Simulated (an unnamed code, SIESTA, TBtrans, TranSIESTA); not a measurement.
# Transport through 3 layers of MgO(001) between Pd(100) leads

Aim: how much does the transmission of 3 layers of MgO(001) between Pd(100) leads hang on the level of theory, and what does each level cost? The current runs along the third cell vector; the first and last atoms are layers of the leads.

Calculated with SIESTA 5.4.2, TranSIESTA 5.4.2, TBtrans 5.4.2 and the unnamed code; PBE, numerical atomic orbitals (DZP), PseudoDojo norm-conserving files converted to PSML; other levels are named step by step, in the first sound run; inputs show where later runs differ.

In doubt: a PseudoDojo file used here is known to give poor structures and forces, which bears on pressures, cells, forces and phonons.

### Step 1. Starting point

The cell holds 19 atoms: 13 Pd, 3 O and 3 Mg. Its edges and angles: a = 2.786 Å, b = 2.786 Å, c = 32.300 Å, α = 90.0°, β = 90.0°, γ = 90.0°. Regions: left electrode layer, 4 atoms (4 Pd); scattering region, 11 atoms (5 Pd, 3 O and 3 Mg); right electrode layer, 4 atoms (4 Pd). The structure's axis is c.

Coordinates:

```cif
data_structure
_symmetry_space_group_name_H-M 'P 1'
_symmetry_Int_Tables_number 1
_cell_length_a 2.7860
_cell_length_b 2.7860
_cell_length_c 32.3000
_cell_angle_alpha 90.000
_cell_angle_beta 90.000
_cell_angle_gamma 90.000
_cell_volume 250.71
loop_
_atom_site_label
_atom_site_type_symbol
_atom_site_fract_x
_atom_site_fract_y
_atom_site_fract_z
_atom_site_occupancy
Pd1 Pd 0.00000 0.00000 0.03050 1
Pd2 Pd 0.50000 0.50000 0.09149 1
Pd3 Pd 0.00000 0.00000 0.15248 1
Pd4 Pd 0.50000 0.50000 0.21347 1
Pd5 Pd 0.00000 0.00000 0.27446 1
Pd6 Pd 0.50000 0.50000 0.33545 1
O7 O 0.50000 0.50000 0.40201 1
Mg8 Mg 0.00000 0.00000 0.40201 1
O9 O 0.00000 0.00000 0.46950 1
Mg10 Mg 0.50000 0.50000 0.46950 1
O11 O 0.50000 0.50000 0.53700 1
Mg12 Mg 0.00000 0.00000 0.53700 1
Pd13 Pd 0.50000 0.50000 0.60356 1
Pd14 Pd 0.00000 0.00000 0.66455 1
Pd15 Pd 0.50000 0.50000 0.72554 1
Pd16 Pd 0.00000 0.00000 0.78653 1
Pd17 Pd 0.50000 0.50000 0.84752 1
Pd18 Pd 0.00000 0.00000 0.90851 1
Pd19 Pd 0.50000 0.50000 0.96950 1
```

### Step 2. One principal layer of the lead

The half-infinite leads enter through self-energies, which come from the Hamiltonian of one bulk principal layer. This run also gives the lead's Fermi level, to which the junction is matched.

ELEC.fdf reads:

```
SystemLabel ELEC
NumberOfAtoms 4
NumberOfSpecies 3
%block ChemicalSpeciesLabel
  1 46 Pd
  2 8 O
  3 12 Mg
%endblock ChemicalSpeciesLabel
LatticeConstant 1.0 Ang
%block LatticeVectors
  2.786001 0.000000 0.000000
  0.000000 2.786001 0.000000
  0.000000 0.000000 7.880000
%endblock LatticeVectors
AtomicCoordinatesFormat Ang
%block AtomicCoordinatesAndAtomicSpecies
  0.000000 0.000000 0.985000 1
  1.393000 1.393000 2.955000 1
  0.000000 0.000000 4.925000 1
  1.393000 1.393000 6.895000 1
%endblock AtomicCoordinatesAndAtomicSpecies
XC.Functional GGA
XC.Authors PBE
PAO.BasisSize DZP
PAO.EnergyShift 0.01 Ry
PAO.SplitNorm 0.15
Mesh.Cutoff 300 Ry
ElectronicTemperature 300 K
Spin non-polarized
MaxSCFIterations 200
SCF.MustConverge true
SCF.DM.Tolerance 0.0001
SCF.H.Tolerance 0.001 eV
SCF.Mixer.Method Pulay
SCF.Mixer.Weight 0.05
SCF.Mixer.History 10
WriteMullikenPop 1
%block kgrid.MonkhorstPack
  10 0 0 0.0
  0 10 0 0.0
  0 0 12 0.0
%endblock kgrid.MonkhorstPack
Diag.ParallelOverK true
TS.HS.Save true
TS.DE.Save true
```

Run with:

```bash
$ OMP_NUM_THREADS=1 mpirun -n 4 siesta ELEC.fdf > dzp.lead.out
```

The log of the run:

```text
[set-up: chosen lines alone; mixer, timer, moment and ruler lines and repeats of a warning are left out throughout]
                           *  WELCOME TO SIESTA  *
reinit: Reading from file ELEC.fdf
reinit: System Label: ELEC
Semicore shell(s) with  8 electrons included in the valence for Pd
Semicore shell(s) with  8 electrons included in the valence for Mg
%block PAO.Basis                 # Define Basis set
# WARNING: This information might be incomplete!
Pd                    5                    # Species label, number of l-shells
 n=4   0   1                         # n, l, Nzeta
   2.568
   1.000
 n=5   0   2                         # n, l, Nzeta
   7.504      5.540
   1.000      1.000
 n=4   1   1                         # n, l, Nzeta
   2.914
   1.000
 n=5   1   1                         # n, l, Nzeta
   7.504
   1.000
 n=4   2   2                         # n, l, Nzeta
   4.908      3.224
   1.000      1.000
O                     2                    # Species label, number of l-shells
 n=2   0   2                         # n, l, Nzeta
   3.532      2.299
   1.000      1.000
 n=2   1   2 P   1                   # n, l, Nzeta, Polarization, NzetaPol
   4.300      2.782
   1.000      1.000
Mg                    4                    # Species label, number of l-shells
 n=2   0   1                         # n, l, Nzeta
   2.332
   1.000
 n=3   0   2                         # n, l, Nzeta
   7.124      5.248
   1.000      1.000
 n=2   1   1                         # n, l, Nzeta
   2.593
   1.000
 n=3   1   1                         # n, l, Nzeta
   7.124
   1.000
%endblock PAO.Basis
siesta: System type = bulk
initatomlists: Number of atoms, orbitals, and projectors:      4    76    72
redata: Spin configuration                          = none
redata: Mesh Cutoff                                 =   300.0000 Ry
redata: Max. number of SCF Iter                     =      200
Total number of electrons:    72.000000
siesta: k-grid: Number of k-points = 660
Attempting to read DM from file... Failed...
InitMesh: MESH = 30 x 30 x 90 = 81000
InitMesh: Mesh cutoff (required, used) =   300.000   320.466 Ry
[...]
iscf     Eharris(eV)        E_KS(eV)     FreeEng(eV)     dDmax    Ef(eV) dHmax(eV)
   scf:    1   -14725.057125   -14742.660327   -14742.678806  0.466434 -4.841971  2.662520
   scf:    2   -14743.026665   -14742.847388   -14742.866077  0.018898 -4.928689  2.325930
   scf:    3   -14743.662097   -14743.442503   -14743.462160  0.126323 -5.528713  0.020586
   scf:    4   -14743.442671   -14743.442655   -14743.462387  0.002523 -5.523329  0.028865
   scf:    5   -14743.442400   -14743.442531   -14743.462497  0.002480 -5.542450  0.002023
   scf:    6   -14743.442509   -14743.442523   -14743.462489  0.000555 -5.545752  0.008647
   scf:    7   -14743.442534   -14743.442532   -14743.462497  0.000511 -5.543015  0.001032
   scf:    8   -14743.442532   -14743.442532   -14743.462497  0.000015 -5.543115  0.000765
SCF Convergence by DM+H criterion
max |DM_out - DM_in|         :     0.0000151580
max |H_out - H_in|      (eV) :     0.0007646524
SCF cycle converged after 8 iterations
[...]
siesta: E_KS(eV) =           -14743.4425
[...]
Max    0.003963    constrained
[...]
siesta: Final energy (eV):
siesta:  Band Struct. =   -2363.093347
siesta:       Kinetic =    4937.401869
siesta:       Hartree =    2874.045470
siesta:         Edftu =       0.000000
siesta:       Eso     =       0.000000
siesta:    Ext. field =       0.000000
siesta:         Exch. =   -2170.449591
siesta:         Corr. =    -130.508241
siesta:     Bulk bias =       0.000000
siesta:   Exch.-corr. =   -2300.957832
siesta:  Ion-electron =  -11146.186158
siesta:       Ion-ion =   -9107.745881
siesta:       Ekinion =       0.000000
siesta: D3 dispersion =       0.000000
siesta:         Total =  -14743.442532
siesta:         Fermi =      -5.543115
[...]
WARNING: BASIS_ENTHALPY and BASIS_HARRIS_ENTHALPY files are deprecated. They will be removed in future releases.
[...]
Mulliken Atomic Populations:
Atom #   charge [q] valence [e]  Species
     1    -0.000000   18.000000  Pd
     2     0.000000   18.000000  Pd
     3    -0.000000   18.000000  Pd
     4     0.000000   18.000000  Pd
--------------------
 Total    -0.000000
[...]
Job completed
Job completed
```

The job ended after 11 s (4 MPI ranks of Arm Neoverse V2, shared host; peak memory 0.74 GiB).

Numbers from this step:

* free energy: -14743.4625 eV
* Fermi energy: -5.543 eV
* orbitals: 76
* largest coupling past the next principal layer: 0 eV

SIESTA lists orbital radii in bohr. The longest on the lead's atoms, 7.50 bohr, is 3.97 Å, so two such orbitals overlap up to 7.94 Å; the nearest atoms of layers two apart are 10.05 Å apart. The projectors of the pseudopotentials let the Hamiltonian reach a little farther than the overlap.

The open system couples each principal layer to its neighbours alone. The stored Hamiltonian has no element past the next layer.

### Step 3. The junction at zero bias, case PBE, DZP

This step: PBE, numerical atomic orbitals (DZP), PseudoDojo norm-conserving files converted to PSML; open system by non-equilibrium Green functions (TranSIESTA 5.4.2).

The scattering region is made self-consistent with the leads attached; the density comes from a contour in the complex plane, and the charge is free to flow in or out.

DEV.fdf reads:

```
SystemLabel DEV
NumberOfAtoms 19
NumberOfSpecies 3
%block ChemicalSpeciesLabel
  1 46 Pd
  2 8 O
  3 12 Mg
%endblock ChemicalSpeciesLabel
LatticeConstant 1.0 Ang
%block LatticeVectors
  2.786001 0.000000 0.000000
  0.000000 2.786001 0.000000
  0.000000 0.000000 32.300000
%endblock LatticeVectors
AtomicCoordinatesFormat Ang
%block AtomicCoordinatesAndAtomicSpecies
  0.000000 0.000000 0.985000 1
  1.393000 1.393000 2.955000 1
  0.000000 0.000000 4.925000 1
  1.393000 1.393000 6.895000 1
  0.000000 0.000000 8.865000 1
  1.393000 1.393000 10.835000 1
  1.393000 1.393000 12.985000 2
  0.000000 0.000000 12.985000 3
  0.000000 0.000000 15.165000 2
  1.393000 1.393000 15.165000 3
  1.393000 1.393000 17.345000 2
  0.000000 0.000000 17.345000 3
  1.393000 1.393000 19.495000 1
  0.000000 0.000000 21.465000 1
  1.393000 1.393000 23.435000 1
  0.000000 0.000000 25.405000 1
  1.393000 1.393000 27.375000 1
  0.000000 0.000000 29.345000 1
  1.393000 1.393000 31.315000 1
%endblock AtomicCoordinatesAndAtomicSpecies
XC.Functional GGA
XC.Authors PBE
PAO.BasisSize DZP
PAO.EnergyShift 0.01 Ry
PAO.SplitNorm 0.15
Mesh.Cutoff 300 Ry
ElectronicTemperature 300 K
Spin non-polarized
MaxSCFIterations 200
SCF.MustConverge true
SCF.DM.Tolerance 0.002
SCF.H.Tolerance 0.03 eV
TS.SCF.DM.Tolerance 0.0001
TS.SCF.H.Tolerance 2.205e-04 Ry
SCF.Mixer.Method Pulay
SCF.Mixer.Weight 0.05
SCF.Mixer.History 10
WriteMullikenPop 1
%block kgrid.MonkhorstPack
  10 0 0 0.0
  0 10 0 0.0
  0 0 2 0.0
%endblock kgrid.MonkhorstPack
%block TS.Elecs
  Left
  Right
%endblock TS.Elecs
%block TS.Elec.Left
  HS ELEC.TSHS
  DM-init bulk
  chemical-potential Left
  semi-inf-direction -A3
  electrode-position 1
  bulk true
  Eta 0.0001 eV
  Out-of-core true
  tbt.Out-of-core false
%endblock TS.Elec.Left
%block TS.Elec.Right
  HS ELEC.TSHS
  DM-init bulk
  chemical-potential Right
  semi-inf-direction +A3
  electrode-position end -1
  bulk true
  Eta 0.0001 eV
  Out-of-core true
  tbt.Out-of-core false
%endblock TS.Elec.Right
%block TS.ChemPots
  Left
  Right
%endblock TS.ChemPots
%block TS.ChemPot.Left
  mu V/2
  contour.eq
    begin
      C-Left
      T-Left
    end
%endblock TS.ChemPot.Left
%block TS.Contour.C-Left
  part circle
  from -110.0 eV + V/2 to -10 kT + V/2
  points 40
  method g-legendre
%endblock TS.Contour.C-Left
%block TS.Contour.T-Left
  part tail
  from prev to inf
  points 10
  method g-fermi
%endblock TS.Contour.T-Left
%block TS.ChemPot.Right
  mu -V/2
  contour.eq
    begin
      C-Right
      T-Right
    end
%endblock TS.ChemPot.Right
%block TS.Contour.C-Right
  part circle
  from -110.0 eV - V/2 to -10 kT - V/2
  points 40
  method g-legendre
%endblock TS.Contour.C-Right
%block TS.Contour.T-Right
  part tail
  from prev to inf
  points 10
  method g-fermi
%endblock TS.Contour.T-Right
TS.Elecs.Neglect.Principal true
TS.Contours.Eq.Pole 2.5 eV
%block TS.Contours.nEq
  neq
%endblock TS.Contours.nEq
%block TS.Contour.nEq.neq
  part line
  from -|V|/2 - 5 kT to |V|/2 + 5 kT
  delta 0.02 eV
  method mid-rule
%endblock TS.Contour.nEq.neq
Diag.ParallelOverK true
SaveElectrostaticPotential true
DM.UseSaveDM true
SolutionMethod transiesta
TS.Voltage 0 eV
TS.SCF.dQ.Converge false
TS.Contours.nEq.Eta 0.005 eV
```

Run with:

```bash
$ OMP_NUM_THREADS=1 mpirun -n 4 siesta DEV.fdf > dzp.scf0.out
```

The log of the run:

```text
[set-up: chosen lines alone; mixer, timer, moment and ruler lines and repeats of a warning are left out throughout]
                           *  WELCOME TO SIESTA  *
reinit: Reading from file DEV.fdf
reinit: System Label: DEV
Semicore shell(s) with  8 electrons included in the valence for Pd
Semicore shell(s) with  8 electrons included in the valence for Mg
# WARNING: This information might be incomplete!
siesta: System type = bulk
initatomlists: Number of atoms, orbitals, and projectors:     19   313   297
redata: Spin configuration                          = none
redata: Mesh Cutoff                                 =   300.0000 Ry
redata: Max. number of SCF Iter                     =      200
Total number of electrons:   282.000000
siesta: k-grid: Number of k-points = 116
Electrode: Left has very few k-points in the semi-infinite direction, at least 20 is recommended.
ts: Voltage                                         =    0.0000 Volts
ts: Electronic temperature                          =  300.000000 K
ts: Solution method                                 =    BTD
ts:           >> Electrodes <<
ts: >> Left
ts:   Semi-infinite direction for electrode         = negative wrt. E3
ts:   Chemical shift                                =    0.000000 eV
ts:   Electronic temperature                        =  300.000000 K
ts:   Bulk H, S in electrode region                 =    T
ts: >> Right
ts:   Semi-infinite direction for electrode         = positive wrt. E3
ts:   Chemical shift                                =    0.000000 eV
ts:   Electronic temperature                        =  300.000000 K
ts:   Bulk H, S in electrode region                 =    T
ts:            >> Residual contour <<
ts:    Number of poles                              =   16
ts:          >> Equilibrium contour <<
 Left principal cell is perfect!
 Right principal cell is perfect!
Attempting to read DM, EDM from TSDE file... Failed...
Attempting to read DM from file... Failed...
transiesta: Initialization run using siesta
InitMesh: MESH = 30 x 30 x 360 = 324000
InitMesh: Mesh cutoff (required, used) =   300.000   320.466 Ry
[...]
iscf     Eharris(eV)        E_KS(eV)     FreeEng(eV)     dDmax    Ef(eV) dHmax(eV)
   scf:    1   -54019.634287   -54110.486645   -54110.548008  1.422555 -4.849938 20.911677
   scf:    2   -53406.269314   -53886.165396   -53886.216193  0.303802 -4.602447235.025125
   scf:    3   -54147.527123   -54111.224193   -54111.288375  0.225752 -4.957050 25.371571
   scf:    4   -54111.728324   -54113.218909   -54113.280209  0.048819 -4.986862 12.212887
   scf:    5   -54090.702794   -54106.715704   -54106.778921  0.046240 -5.065444 31.727764
   scf:    6   -54112.990352   -54115.458073   -54115.523006  0.145231 -5.390976 25.341208
   scf:    7   -54109.215052   -54113.178669   -54113.242037  0.037089 -5.401688 35.913595
   scf:    8   -54118.098914   -54116.311012   -54116.374754  0.059003 -5.550277 20.133998
   scf:    9   -54116.818011   -54117.905124   -54117.969453  0.056866 -5.694519  6.119750
   scf:   10   -54118.002109   -54117.973259   -54118.038040  0.013709 -5.727607  4.443908
   scf:   11   -54118.009995   -54118.047835   -54118.112626  0.006025 -5.720096  1.706866
   scf:   12   -54117.868277   -54117.985537   -54118.050281  0.014402 -5.706737  3.415212
[... 40 further cycles ...]
ts-scf:   29   -64262.440188   -64262.001982   -64262.001982  0.004977 -5.700281  1.281026
ts-q:         D        E1        C1        E2        C2         dQ
ts-q:   137.408    71.403     0.591    71.403     0.595 -0.314E-02
ts-scf:   30   -64260.804158   -64261.417176   -64261.417176  0.004414 -5.700281  0.152743
ts-q:   137.406    71.403     0.587    71.403     0.595 -0.948E-02
ts-scf:   31   -64260.979516   -64261.200580   -64261.200580  0.001727 -5.700281  0.535521
ts-q:   137.410    71.403     0.593    71.403     0.595  0.141E-03
ts-scf:   32   -64261.634164   -64261.416338   -64261.416338  0.001819 -5.700281  0.026277
ts-q:   137.410    71.403     0.592    71.403     0.595 -0.994E-03
ts-scf:   33   -64261.327644   -64261.372285   -64261.372285  0.000458 -5.700281  0.055411
ts-q:   137.410    71.403     0.592    71.403     0.595  0.416E-03
ts-scf:   34   -64261.425266   -64261.398465   -64261.398465  0.000350 -5.700281  0.014796
ts-q:   137.410    71.403     0.592    71.403     0.595  0.486E-03
ts-scf:   35   -64261.412633   -64261.405533   -64261.405533  0.000440 -5.700281  0.010384
ts-q:   137.410    71.403     0.592    71.403     0.595  0.637E-03
ts-scf:   36   -64261.418056   -64261.411760   -64261.411760  0.000239 -5.700281  0.019605
ts-q:   137.410    71.403     0.592    71.403     0.595  0.419E-03
ts-scf:   37   -64261.401274   -64261.406568   -64261.406568  0.000040 -5.700281  0.011549
ts-q:   137.410    71.403     0.592    71.403     0.595  0.188E-03
ts-scf:   38   -64261.392674   -64261.399676   -64261.399676  0.000128 -5.700281  0.005492
ts-q:   137.410    71.403     0.592    71.403     0.595  0.137E-03
ts-scf:   39   -64261.396145   -64261.397922   -64261.397922  0.000019 -5.700281  0.007012
ts-q:   137.410    71.403     0.592    71.403     0.595  0.226E-03
ts-scf:   40   -64261.402418   -64261.400149   -64261.400149  0.000033 -5.700281  0.000928
SCF Convergence by DM+H criterion
max |DM_out - DM_in|         :     0.0000330907
max |H_out - H_in|      (eV) :     0.0009276428
     Q(TS) - Q(dev)          :     0.0002259897
SCF cycle converged after 40 iterations
[...]
siesta: E_KS(eV) =           -54117.9447
[...]
Max    1.995071    constrained
[...]
Max    1.995071    constrained
[...]
transiesta: Charge distribution, target =    282.00000
Total charge                  [Q]  :    282.00023
Device                        [D]  :    137.41034
Left                          [E1] :    71.40285
Left                 / device [C1] :     0.59213
Right                         [E2] :    71.40285
Right                / device [C2] :     0.59490
Other                         [O]  :      0.59715
Excess charge                [dQ]  :  2.25990E-04
[...]
siesta: Final energy (eV):
siesta:  Band Struct. =   -9435.981180
siesta:       Kinetic =   19765.134621
siesta:       Hartree =   14128.184856
siesta:         Edftu =       0.000000
siesta:       Eso     =       0.000000
siesta:    Ext. field =       0.000000
siesta:         Exch. =   -7999.990364
siesta:         Corr. =    -482.026939
siesta:     Bulk bias =       0.000000
siesta:   Exch.-corr. =   -8482.017303
siesta:  Ion-electron =  -50032.122579
siesta:       Ion-ion =  -29497.124267
siesta:       Ekinion =       0.000000
siesta: D3 dispersion =       0.000000
siesta:         Total =  -54117.944672
ts:         E-dN  =       0.000000
ts:     Band Stru =   -4701.568302
ts:       Kinetic =    9895.026898
ts:      Ion-elec =  -50305.470334
ts:         Total =  -64261.400149
siesta:         Fermi =      -5.700281
siesta: Atomic forces (eV/Ang):
siesta:      1   -0.000002   -0.000002    0.000498
siesta:      2    0.000002    0.000002   -0.004444
siesta:      3   -0.000002   -0.000002   -0.002871
siesta:      4    0.000002    0.000002   -0.221612
siesta:      5   -0.000002   -0.000002   -0.038357
siesta:      6    0.000001    0.000000   -1.289795
siesta:      7    0.000006    0.000009    1.994011
siesta:      8   -0.000008   -0.000011   -0.650066
siesta:      9   -0.000008   -0.000003    0.000040
siesta:     10    0.000013    0.000009   -0.018064
siesta:     11    0.000008    0.000010   -1.995071
siesta:     12   -0.000008   -0.000011    0.659588
siesta:     13    0.000001   -0.000000    1.302049
siesta:     14   -0.000002   -0.000002    0.241482
siesta:     15    0.000002    0.000002   -0.026692
siesta:     16   -0.000003   -0.000003    0.035950
siesta:     17    0.000002    0.000003    0.005150
siesta:     18   -0.000002   -0.000002   -0.003770
siesta:     19    0.000002    0.000002   -0.000453
siesta: ----------------------------------------
siesta:    Tot    0.000002    0.000002   -0.012429
[...]
WARNING: BASIS_ENTHALPY and BASIS_HARRIS_ENTHALPY files are deprecated. They will be removed in future releases.
[...]
Mulliken Atomic Populations:
Atom #   charge [q] valence [e]  Species
     1    -0.000000   18.000000  Pd
     2     0.000025   17.999975  Pd
     3    -0.000033   18.000033  Pd
     4     0.002519   17.997481  Pd
     5     0.024408   17.975592  Pd
     6    -0.000241   18.000241  Pd
     7    -1.019135    7.019135  O
     8     1.014367    8.985633  Mg
     9    -1.092663    7.092663  O
    10     1.048625    8.951375  Mg
    11    -1.019112    7.019112  O
    12     1.014441    8.985559  Mg
    13     0.000806   17.999194  Pd
    14     0.019121   17.980879  Pd
    15     0.005522   17.994478  Pd
    16     0.001723   17.998277  Pd
    17    -0.000578   18.000578  Pd
    18    -0.000022   18.000022  Pd
    19     0.000000   18.000000  Pd
--------------------
 Total    -0.000226
[...]
Job completed
Job completed
```

The job ended after 6.7 min (4 MPI ranks; peak memory 1 GiB).

This step gave:

| Quantity | Value |
| --- | --- |
| orbitals | 313 |
| excess charge of the open region | 2.26e-4 e |

The open region is not held to a fixed charge; it ends 2.3e-4 electron over neutrality, which is small. The largest force on an atom between the electrode layers and over 3 Å from them is 2.0 eV/Å, so this geometry lies well off its minimum at this level.

(Part 1 of 4 ends here.)

[Logs are printed without paths, hosts, clocks, repeated set-up lines and the standing remarks that a program may print on its own settings, such as how far it seeks lower states.]

[Hosts, paths, dates, database ids (printed as entryN), source tags and the programs' standing remarks are cut or masked in the printed files.]

[The hand estimate by Mott's formula is printed only where it lies within 25 % of the full integral.]
